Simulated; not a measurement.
# Simulated STM of Rh(110)-(1x3)-Mn surface alloy

Aim: Tersoff-Hamann images and vacuum spectra of Rh(110)-(1x3)-Mn surface alloy.

Main program and level: unnamed code; plane-wave DFT, PBE, built-in PAW, in the first sound run; inputs show where later runs differ.

### Step 1. The structure

The cell holds 15 atoms: 14 Rh and 1 Mn. Its edges and angles: a = 11.400 Å, b = 2.687 Å, c = 22.674 Å, α = 90.0°, β = 90.0°, γ = 90.0°. Vacuum lies along c.

### Step 2. Relaxation

The structure is relaxed first, because levels and dipoles at a surface follow the positions of the outer atoms.

input.yaml reads:

```yaml
crystal:
  lattice:
    - [11.4, 0.0, 0.0]
    - [0.0, 2.6870057685, 0.0]
    - [0.0, 0.0, 22.674011537]
  atoms:
    - { symbol: Rh, position: [0.0, 0.0, 0.374878525] }
    - { symbol: Rh, position: [0.33333333, 0.0, 0.374878525] }
    - { symbol: Rh, position: [0.66666667, 0.0, 0.374878525] }
    - { symbol: Rh, position: [0.16666667, 0.5, 0.4341315108] }
    - { symbol: Rh, position: [0.5, 0.5, 0.4341315108] }
    - { symbol: Rh, position: [0.83333333, 0.5, 0.4341315108] }
    - { symbol: Rh, position: [0.0, 0.0, 0.4933844966] }
    - { symbol: Rh, position: [0.33333333, 0.0, 0.4933844966] }
    - { symbol: Rh, position: [0.66666667, 0.0, 0.4933844966] }
    - { symbol: Rh, position: [0.16666667, 0.5, 0.5526374824] }
    - { symbol: Rh, position: [0.5, 0.5, 0.5526374824] }
    - { symbol: Rh, position: [0.83333333, 0.5, 0.5526374824] }
    - { symbol: Rh, position: [0.0, 0.0, 0.6118904683] }
    - { symbol: Rh, position: [0.33333333, 0.0, 0.6118904683] }
    - { symbol: Mn, position: [0.66666667, 0.0, 0.625121475], spin: 3.5 }
magnetization:
  spin_polarized: true
kpoints:
  mp_grid: { grid: [3, 10, 1] }
hamiltonian:
  xc: pbe
scf:
  occupations: { method: fermi_dirac, width: 0.1 }
  convergence: { dr2_threshold: 1.0e-08 }
efield:
  axis: 3
  dipole_correction: true
  ramp_position: 0.97
  ramp_width: 0.06
relax:
  f_tol: 0.015
  max_steps: 90
  constraints: [{ sites: [0, 1, 2, 3, 4, 5] }]
output:
  write_potential: true
  write_density: true
  volumetric_format: npy
```

On the command line:

```console
dft run input.yaml --threads 8 --pin off --max-ram 12288MiB --backend cpu --events-out ev --progress --plain --runs-dir out
```

Numbers of over 12 decimals in the logs are rounded to 6 here.

What it wrote:

```text
Engine: dft, aarch64-unknown-linux-gnu
Pseudopotentials: kind: paw
Pseudopotential: Rh, paw, valence charge 17, recommended cutoff 420 eV (normal), Rh.paw
Pseudopotential: Mn, paw, valence charge 15, recommended cutoff 420 eV (normal), Mn.paw
Functional definition: PBE
  parameter kappa = 0.804
  parameter beta = 0.066725
  exchange = pbe_x(kappa = kappa, mu = beta*pi^2/3)
  correlation = pbe_c(beta = beta)
Crystal: 15 atoms, lattice volume = 694.547 Å³
Basis set: ecut = 420 eV, 13661 PW (Γ), exchange–correlation on 160×36×320 points (8 copies of the dense FFT grid, shifted against one another)
Bands: 154, of which v1, the nominal top of the filled ones, is band 127 counted from 1 (126 counted from 0)
Symmetry: 4 space group operations
k-points: 12 of 30
Non-local potential: Rh, projectors of the file, l = 0: 3, l = 1: 2, l = 2: 2, l = 3: 1
Non-local potential: Mn, projectors of the file, l = 0: 3, l = 1: 2, l = 2: 3, l = 3: 1
PAW form: soft (Blöchl's): semilocal exchange-correlation on the pseudo side does not see the compensation charge
PAW one-centre angular grid: Rh, 590 points (default); XC on 64 Gauss nodes
PAW one-centre angular grid: Mn, 590 points (default); XC on 64 Gauss nodes
Initial density: superposition of atomic densities (neutral atoms: chi_scale 0, normalization atom)
Starting moments: Σ|m| = 3.5 μB on 1 of 15 sites
Initial wavefunctions: pseudopotential atomic-orbital guess
Functional: x = pbe(κ = 0.804, μ = 0.219515), c = pbe(β = 0.066725)
SCF iter   1: F=—  HF=-93536.139238 eV  |F-HF|=—  |Δ(HF+E_count)|=         —  Δρ=2.95e-2 (↑2.95e-2 ↓2.78e-2)  dr2=2.97e1  dr2_m=4.06e-1  M=3.814 μB ∫|m|=4.309 μB  β_m=1.00  ethr=3.10e-3  p=0.000 e·Å  D=7.77e-8 V/Å  ΔV_dip=-0.00 eV  dr2_dipole=2.91e-1  V_vac-E_F(+/−)=5.76/5.76 eV  ⟨swp⟩=8.1  Hψ=15820  notcnv=0  defer=36
Mixer restart at iter 1: flushing history
efield: sawtooth ramp at fractional position 0.9700 (set: `efield.ramp_position`, or a place that a band, a saddle search or an elastic batch's reference lends), width 0.0600; the density the first Hamiltonian is built on has a dipole p = 0.000 e·Å; the dipole correction subtracts the counter field D = 7.77e-8 V/Å, which shifts the + side's vacuum level by -0.00 eV against the − side's; the planar-averaged density in the ramp window peaks in size at 2.4e-6 e/Å³
preconditioner: auto → LDOS  [metal: Δε(μ)=0.004 eV  Ē_g=5.233 eV  σ=0.100 eV  W_gap=0.01  n_scr=112 (ndim 8)  ℏωp=16.2 eV  f_vac=0.613  D(μ)=25.75/eV (n_scr^D=188)]
spin=Collinear: LDOS preconditioning applied to the charge; magnetization (m = ρ↑ − ρ↓) channel mixes plain (no charge-response kernel on spin).
SCF iter   2: F=—  HF=-93530.629007 eV  |F-HF|=—  |Δ(HF+E_count)|=    5.51e0  Δρ=1.28e-2 (↑1.28e-2 ↓1.23e-2)  dr2=6.13e0  dr2_m=1.29e-2  M=3.842 μB ∫|m|=4.607 μB  β_m=0.38  ethr=3.10e-3  p=0.030 e·Å  D=7.77e-3 V/Å  ΔV_dip=-0.18 eV  dr2_dipole=1.50e-1  V_vac-E_F(+/−)=5.18/5.36 eV  ⟨swp⟩=2.2  Hψ=6684  notcnv=0  defer=114
density mixer auto → msr1: a metal under ldos (density of states about μ 2.90 of a free-electron gas's, 112 screened modes)
SCF iter   3: F=—  HF=-93529.964335 eV  |F-HF|=—  |Δ(HF+E_count)|=   6.65e-1  Δρ=5.04e-3 (↑4.99e-3 ↓5.04e-3)  dr2=7.43e-1  dr2_m=1.80e-2  M=3.881 μB ∫|m|=4.884 μB  β_m=0.55  ethr=2.42e-3  p=0.055 e·Å  D=1.43e-2 V/Å  ΔV_dip=-0.32 eV  dr2_dipole=2.54e-2  V_vac-E_F(+/−)=4.67/5.00 eV  ⟨swp⟩=2.2  Hψ=6078  notcnv=0  defer=108
SCF iter   4: F=—  HF=-93530.178077 eV  |F-HF|=—  |Δ(HF+E_count)|=   2.14e-1  Δρ=1.41e-3 (↑1.38e-3 ↓1.41e-3)  dr2=7.21e-2  dr2_m=4.30e-3  M=3.875 μB ∫|m|=5.071 μB  β_m=0.58  ethr=2.94e-4  p=0.063 e·Å  D=1.65e-2 V/Å  ΔV_dip=-0.37 eV  dr2_dipole=5.37e-4  V_vac-E_F(+/−)=4.35/4.73 eV  ⟨swp⟩=2.3  Hψ=6124  notcnv=0  defer=119
SCF iter   5: F=—  HF=-93530.201301 eV  |F-HF|=—  |Δ(HF+E_count)|=         —  Δρ=1.13e-3 (↑9.08e-4 ↓1.13e-3)  dr2=2.00e-2  dr2_m=4.81e-3  M=3.867 μB ∫|m|=5.182 μB  β_m=0.58  ethr=2.85e-5  p=0.065 e·Å  D=1.68e-2 V/Å  ΔV_dip=-0.38 eV  dr2_dipole=1.81e-4  V_vac-E_F(+/−)=4.25/4.63 eV  ⟨swp⟩=2.0  Hψ=6500  notcnv=0  defer=119
SCF iter   6: F=—  HF=-93530.202317 eV  |F-HF|=—  |Δ(HF+E_count)|=   1.02e-3  Δρ=4.54e-4 (↑4.12e-4 ↓4.54e-4)  dr2=2.67e-3  dr2_m=7.91e-4  M=3.812 μB ∫|m|=5.222 μB  β_m=0.67  ethr=7.89e-6  p=0.065 e·Å  D=1.70e-2 V/Å  ΔV_dip=-0.38 eV  dr2_dipole=6.64e-6  V_vac-E_F(+/−)=4.22/4.60 eV  ⟨swp⟩=1.8  Hψ=4083  notcnv=0  defer=119
SCF iter   7: F=—  HF=-93530.203460 eV  |F-HF|=—  |Δ(HF+E_count)|=   1.14e-3  Δρ=3.00e-4 (↑3.00e-4 ↓2.61e-4)  dr2=3.73e-4  dr2_m=4.59e-4  M=3.758 μB ∫|m|=5.273 μB  β_m=0.83  ethr=1.05e-6  p=0.063 e·Å  D=1.65e-2 V/Å  ΔV_dip=-0.37 eV  dr2_dipole=2.11e-6  V_vac-E_F(+/−)=4.21/4.59 eV  ⟨swp⟩=2.0  Hψ=6074  notcnv=0  defer=119
SCF iter   8: F=—  HF=-93530.204069 eV  |F-HF|=—  |Δ(HF+E_count)|=   6.09e-4  Δρ=2.44e-4 (↑2.44e-4 ↓2.11e-4)  dr2=5.05e-4  dr2_m=2.72e-4  M=3.671 μB ∫|m|=5.351 μB  β_m=0.90  ethr=1.47e-7  p=0.062 e·Å  D=1.63e-2 V/Å  ΔV_dip=-0.37 eV  dr2_dipole=1.23e-5  V_vac-E_F(+/−)=4.20/4.57 eV  ⟨swp⟩=2.5  Hψ=7253  notcnv=0  defer=119
SCF iter   9: F=—  HF=-93530.204369 eV  |F-HF|=—  |Δ(HF+E_count)|=   3.00e-4  Δρ=1.74e-4 (↑1.74e-4 ↓1.68e-4)  dr2=3.78e-4  dr2_m=1.41e-4  M=3.569 μB ∫|m|=5.448 μB  β_m=0.53  ethr=1.47e-7  p=0.061 e·Å  D=1.59e-2 V/Å  ΔV_dip=-0.36 eV  dr2_dipole=2.09e-6  V_vac-E_F(+/−)=4.21/4.57 eV  ⟨swp⟩=2.7  Hψ=7386  notcnv=0  defer=119
SCF iter  10: F=—  HF=-93530.204518 eV  |F-HF|=—  |Δ(HF+E_count)|=   1.49e-4  Δρ=1.10e-4 (↑1.10e-4 ↓1.05e-4)  dr2=1.03e-4  dr2_m=5.76e-5  M=3.485 μB ∫|m|=5.525 μB  β_m=0.75  ethr=1.47e-7  p=0.061 e·Å  D=1.58e-2 V/Å  ΔV_dip=-0.36 eV  dr2_dipole=2.17e-6  V_vac-E_F(+/−)=4.21/4.57 eV  ⟨swp⟩=2.6  Hψ=6549  notcnv=0  defer=119
SCF iter  11: F=—  HF=-93530.204626 eV  |F-HF|=—  |Δ(HF+E_count)|=   1.08e-4  Δρ=8.96e-5 (↑8.96e-5 ↓5.91e-5)  dr2=5.16e-5  dr2_m=2.90e-5  M=3.425 μB ∫|m|=5.580 μB  β_m=0.87  ethr=4.08e-8  p=0.061 e·Å  D=1.59e-2 V/Å  ΔV_dip=-0.36 eV  dr2_dipole=1.00e-6  V_vac-E_F(+/−)=4.21/4.57 eV  ⟨swp⟩=2.7  Hψ=7424  notcnv=0  defer=119
SCF iter  12: F=—  HF=-93530.204685 eV  |F-HF|=—  |Δ(HF+E_count)|=         —  Δρ=6.13e-5 (↑6.13e-5 ↓6.12e-5)  dr2=2.36e-5  dr2_m=2.09e-5  M=3.358 μB ∫|m|=5.640 μB  β_m=0.87  ethr=2.04e-8  p=0.062 e·Å  D=1.60e-2 V/Å  ΔV_dip=-0.36 eV  dr2_dipole=4.74e-7  V_vac-E_F(+/−)=4.21/4.57 eV  ⟨swp⟩=3.0  Hψ=7742  notcnv=0  defer=119
[...]
SCF iter   5: F=—  HF=-93530.840961 eV  |F-HF|=—  |Δ(HF+E_count)|=   1.73e-5  Δρ=1.17e-5 (↑8.12e-6 ↓1.17e-5)  dr2=2.24e-6  dr2_m=3.83e-7  M=2.688 μB ∫|m|=5.471 μB  β_m=0.71  ethr=8.70e-9  p=0.029 e·Å  D=7.58e-3 V/Å  ΔV_dip=-0.17 eV  dr2_dipole=2.28e-8  V_vac-E_F(+/−)=4.37/4.54 eV  ⟨swp⟩=1.6  Hψ=3873  notcnv=0  defer=131
SCF iter   6: F=—  HF=-93530.840965 eV  |F-HF|=—  |Δ(HF+E_count)|=   3.80e-6  Δρ=5.84e-6 (↑3.56e-6 ↓5.84e-6)  dr2=2.06e-7  dr2_m=1.14e-7  M=2.687 μB ∫|m|=5.472 μB  β_m=0.85  ethr=8.84e-10  p=0.029 e·Å  D=7.59e-3 V/Å  ΔV_dip=-0.17 eV  dr2_dipole=1.83e-9  V_vac-E_F(+/−)=4.37/4.54 eV  ⟨swp⟩=2.0  Hψ=6459  notcnv=0  defer=130
SCF iter   7: F=—  HF=-93530.840966 eV  |F-HF|=—  |Δ(HF+E_count)|=   5.56e-7  Δρ=4.06e-6 (↑4.06e-6 ↓2.26e-6)  dr2=1.27e-7  dr2_m=3.88e-8  M=2.687 μB ∫|m|=5.473 μB  β_m=0.81  ethr=8.15e-11  p=0.029 e·Å  D=7.59e-3 V/Å  ΔV_dip=-0.17 eV  dr2_dipole=2.98e-12  V_vac-E_F(+/−)=4.37/4.54 eV  ⟨swp⟩=2.4  Hψ=6632  notcnv=0  defer=130
SCF iter   8: F=—  HF=-93530.840966 eV  |F-HF|=—  |Δ(HF+E_count)|=   1.72e-8  Δρ=2.26e-6 (↑2.26e-6 ↓2.02e-6)  dr2=5.09e-8  dr2_m=2.25e-8  M=2.686 μB ∫|m|=5.473 μB  β_m=0.81  ethr=5.03e-11  p=0.029 e·Å  D=7.59e-3 V/Å  ΔV_dip=-0.17 eV  dr2_dipole=1.54e-9  V_vac-E_F(+/−)=4.37/4.54 eV  ⟨swp⟩=2.5  Hψ=6658  notcnv=0  defer=130
SCF iter   9: F=—  HF=-93530.840966 eV  |F-HF|=—  |Δ(HF+E_count)|=   4.77e-8  Δρ=1.88e-6 (↑1.88e-6 ↓1.56e-6)  dr2=3.43e-8  dr2_m=1.14e-8  M=2.686 μB ∫|m|=5.474 μB  β_m=0.76  ethr=2.01e-11  p=0.029 e·Å  D=7.59e-3 V/Å  ΔV_dip=-0.17 eV  dr2_dipole=4.51e-10  V_vac-E_F(+/−)=4.37/4.54 eV  ⟨swp⟩=3.0  Hψ=7949  notcnv=0  defer=130
SCF iter  10: F=—  HF=-93530.840966 eV  |F-HF|=—  |Δ(HF+E_count)|=   2.37e-8  Δρ=1.11e-6 (↑1.11e-6 ↓8.34e-7)  dr2=1.90e-8  dr2_m=4.04e-9  M=2.685 μB ∫|m|=5.474 μB  β_m=0.73  ethr=1.36e-11  p=0.029 e·Å  D=7.59e-3 V/Å  ΔV_dip=-0.17 eV  dr2_dipole=2.46e-9  V_vac-E_F(+/−)=4.37/4.54 eV  ⟨swp⟩=2.1  Hψ=6706  notcnv=0  defer=130
SCF iter  11: F=-93530.840966 eV  HF=-93530.840966 eV  |F-HF|=4.70e-9  |Δ(HF+E_count)|=   3.68e-9  Δρ=5.73e-7 (↑5.73e-7 ↓4.95e-7)  dr2=3.53e-9  dr2_m=1.22e-9  M=2.685 μB ∫|m|=5.474 μB  ethr=3.95e-12  p=0.029 e·Å  D=7.59e-3 V/Å  ΔV_dip=-0.17 eV  dr2_dipole=9.63e-11  V_vac-E_F(+/−)=4.37/4.54 eV  ⟨swp⟩=7.0  Hψ=24005  notcnv=0
SCF 5 converged in 11 iterations: F = -93530.840966 eV  dr2 = 3.53e-9
relax step   5: F+E_penalty+E_count = -93530.84096577 eV  Δ(F+E_penalty+E_count) = -3.308e-4 eV  max|allowed force component| = 4.913e-3 eV/Å  Δτ_max = 0.0063 Å  (11 SCF iters, accepted)
NSCF: frozen V_eff on 12 k-points
the band table was solved once a step of the walk had ended and its energy, with any forces and stress, was formed, with the checks that follow a solve (16991 applications of the Hamiltonian). They found nothing against the state; the energy, forces and stress were not computed again (output.eigenvalues in the input reference)
WARN: The output density's exchange-correlation potential varies sharply where the density is thin. Do not read a vacuum level from v_tot or v_xc, or from such a field of the output density. On a cell that repeats whose density bears no net charge and no dipole along the vacuum's axis use v_es (v_loc + v_h of the components); under efield.dipole_correction with no amplitude use v_es + v_field, which holds any externa [...]
SCF converged after 11 iterations
Magnetization: 2.6852 μB (127.8426 up, 125.1574 down)
Absolute magnetization: 5.4673 μB (∫|ρ↑−ρ↓|, with the PAW one-centre terms)
Spin contamination: 1.9539 ħ² per cell (⟨S²⟩ above its minimum at these occupations)
Per-site moments (μB) at R_I (Å): [(0.017255, 1.091577), (0.017255, 1.091577), (-0.392006, 1.098577), (0.034431, 1.099645), (-0.089251, 1.100515), (-0.089251, 1.100515), (-0.057331, 1.086567), (-0.057331, 1.086567), (-0.112532, 1.074381), (-0.066308, 1.078575), (-0.068652, 1.053546), (-0.068652, 1.053546), (-0.091453, 1.078575), (-0.091453, 1.078575), (3.557437, 1.053546)]
Free energy (F): -93530.840966 eV
Harris-Foulkes:  -93530.840966 eV  (|F-HF|=4.70e-9)
Internal energy: -93530.000808 eV  (E = F + TS)
E sigma→0 (E₀):  -93530.420887 eV
Entropy (-TS):   -0.840157 eV (-56.010 meV/atom)
Fermi energy:    3.377715 eV
Dipole field:    D = 0.007585 V/Å  (p = 0.029115 e·Å, saw-weighted, corrected)
Work function:   Φ+ = 4.3685 eV   Φ− = 4.5405 eV
Levels:          The Fermi level and band energies are counted from a zero that moves with the ramp; work functions are not
--- Per-component energies (eV) ---
  E_band       = -6035.433598
  E_kinetic    = 8314.273818
  E_local      = -383125.949487  (includes V_loc(G=0)·N_el)
  E_nonlocal   = 5230.290929
  E_hartree    = 185839.571345
  E_xc         = -3204.569524
  E_vxc        = -4023.517891  (∫ρ·V_xc dr)
  E_paw        = -51527.125753  (= ΣΔE_a)
  E_vpaw       = -4110.029972  (= ΣTr[D̂ρ^β])
  E_aug_tail   = 0.012041  (compensation charges beyond the density's cutoff)
  E_efield     = 0.000110  (sawtooth field / dipole correction)
  E_vefield    = 0.340850  (∫n·V_field dr)
  E_ewald      = 144943.495712
  E_smearing   = -0.840157  (= −TS)
  E_closure    = -0.000000  (closes the sum)
  Σ components = -93530.840966   (vs F -93530.840966, Δ=0.00e0)
--- Forces (eV/Å), atoms counted from 1 ---
  atom   1  Rh     0.02378096     0.00000000     0.76094669
  atom   2  Rh    -0.02378096     0.00000000     0.76094669
  atom   3  Rh     0.00000000     0.00000000     0.59347395
  atom   4  Rh     0.00000000     0.00000000    -0.73577254
  atom   5  Rh    -0.01012695     0.00000000    -0.68391868
  atom   6  Rh     0.01012695     0.00000000    -0.68391868
  atom   7  Rh     0.00134524     0.00000000    -0.00071346
  atom   8  Rh    -0.00134524     0.00000000    -0.00071346
  atom   9  Rh     0.00000000     0.00000000     0.00052615
  atom  10  Rh     0.00000000     0.00000000     0.00167310
  atom  11  Rh     0.00288373     0.00000000    -0.00491284
  atom  12  Rh    -0.00288373     0.00000000    -0.00491284
  atom  13  Rh     0.00204069     0.00000000    -0.00304990
  atom  14  Rh    -0.00204069     0.00000000    -0.00304990
  atom  15  Mn     0.00000000     0.00000000     0.00339895
  max |Σ_I F_I| component: 3.26e-6 eV/Å
--- Band table (eV; the first three rows and the last of 24) ---
  k-point 0 ↑: bands = [... 123 lower, 2.8084, 2.8709, 3.0800, 3.1173, 3.1366, 3.1743, 3.4079, 3.4095, ... 23 higher]
  k-point 1 ↑: bands = [... 123 lower, 2.8702, 2.9058, 2.9709, 2.9837, 3.1436, 3.2016, 3.2880, 3.3844, ... 23 higher]
  k-point 2 ↑: bands = [... 123 lower, 2.8401, 2.8824, 2.9737, 3.0052, 3.0828, 3.1911, 3.2715, 3.3263, ... 23 higher]
  k-point 11 ↓: bands = [... 123 lower, 3.9175, 4.0045, 4.0086, 4.0682, 4.1151, 4.1417, 4.1494, 4.3074, ... 23 higher]
--- Relaxed structure (5 steps of the walk, 5 accepted, 0 SCFs on fresh bases) ---
  F+E_penalty+E_count = -93530.84096577 eV   max|allowed force component| = 4.913e-3 eV/Å
  atoms:
    - { symbol: Rh, position: [1.6666666713405223e-9, 0.0, 0.374879] }
    - { symbol: Rh, position: [0.333333, 0.0, 0.374879] }
    - { symbol: Rh, position: [0.666667, 0.0, 0.374879] }
    - { symbol: Rh, position: [0.166667, 0.5, 0.4341315108] }
    - { symbol: Rh, position: [0.500000, 0.5, 0.4341315108] }
    - { symbol: Rh, position: [0.833333, 0.5, 0.4341315108] }
    - { symbol: Rh, position: [0.000129859, 0.0, 0.491587] }
    - { symbol: Rh, position: [0.333203, 0.0, 0.491587] }
    - { symbol: Rh, position: [0.666667, 0.0, 0.492335] }
    - { symbol: Rh, position: [0.166667, 0.5, 0.555994] }
    - { symbol: Rh, position: [0.503869, 0.5, 0.557428] }
    - { symbol: Rh, position: [0.829464, 0.5, 0.557428] }
    - { symbol: Rh, position: [-0.00101787, 0.0, 0.607758] }
    - { symbol: Rh, position: [0.334351, 0.0, 0.607758] }
    - { symbol: Mn, position: [0.666667, 0.0, 0.607205] }
```

It took 10 min on 8 threads of Arm Neoverse N1, shared host; peak memory 4.7 GiB; 77 min of CPU time.

Step by step:

| step | energy less that of the first step (eV) | largest force component (eV/Å) |
| --- | --- | --- |
| 1 | 0.0000 | 1.5475 |
| 2 | -0.4976 | 0.9112 |
| 3 | -0.6331 | 0.1335 |
| 4 | -0.6359 | 0.0396 |
| 5 | -0.6363 | 0.0049 |

Forces are held to the 4 operations that the run works with; a distortion that breaks them can't arise in this run.

The atoms that moved most (Å):

| atom | dx | dy | dz | length |
| --- | --- | --- | --- | --- |
| Mn15 | 0.000 | 0.000 | -0.406 | 0.406 |
| Rh11 | 0.044 | 0.000 | 0.109 | 0.117 |
| Rh12 | -0.044 | 0.000 | 0.109 | 0.117 |
| Rh14 | 0.012 | 0.000 | -0.094 | 0.094 |
| Rh13 | -0.012 | 0.000 | -0.094 | 0.094 |
| Rh10 | 0.000 | 0.000 | 0.076 | 0.076 |
| Rh7 | 0.001 | 0.000 | -0.041 | 0.041 |
| Rh8 | -0.001 | 0.000 | -0.041 | 0.041 |

Numbers from this step:

```yaml
energy_at_zero_smearing: -93530.4209 eV
total_moment: 2.685 μB
work_function_upper_face: 4.368 eV
work_function_lower_face: 4.540 eV
dipole_along_the_normal: 0.02911 e·Å
step_between_the_vacuum_levels: -0.1720 eV
```

Site moment by atom:

| atom | site moment (μB) |
| --- | --- |
| Rh1 | 0.02 |
| Rh2 | 0.02 |
| Rh3 | -0.39 |
| Rh4 | 0.03 |
| Rh5 | -0.09 |
| Rh6 | -0.09 |
| Rh7 | -0.06 |
| Rh8 | -0.06 |
| Rh9 | -0.11 |
| Rh10 | -0.07 |
| Rh11 | -0.07 |
| Rh12 | -0.07 |
| Rh13 | -0.09 |
| Rh14 | -0.09 |
| Mn15 | 3.56 |

The relaxation took 5 steps and lowered the energy by 0.64 eV; the largest force on the free atoms ends at 0.0049 eV/Å.

The work function of the upper face is 4.37 eV.

[end of part 1 of 5]

[Logs are printed without paths, hosts, clocks, repeated set-up lines and the standing remarks that a program may print on its own settings, such as how far it seeks lower states.]

[Hosts, paths, dates, database ids (printed as entryN), source tags and the programs' standing remarks are cut or masked in the printed files.]
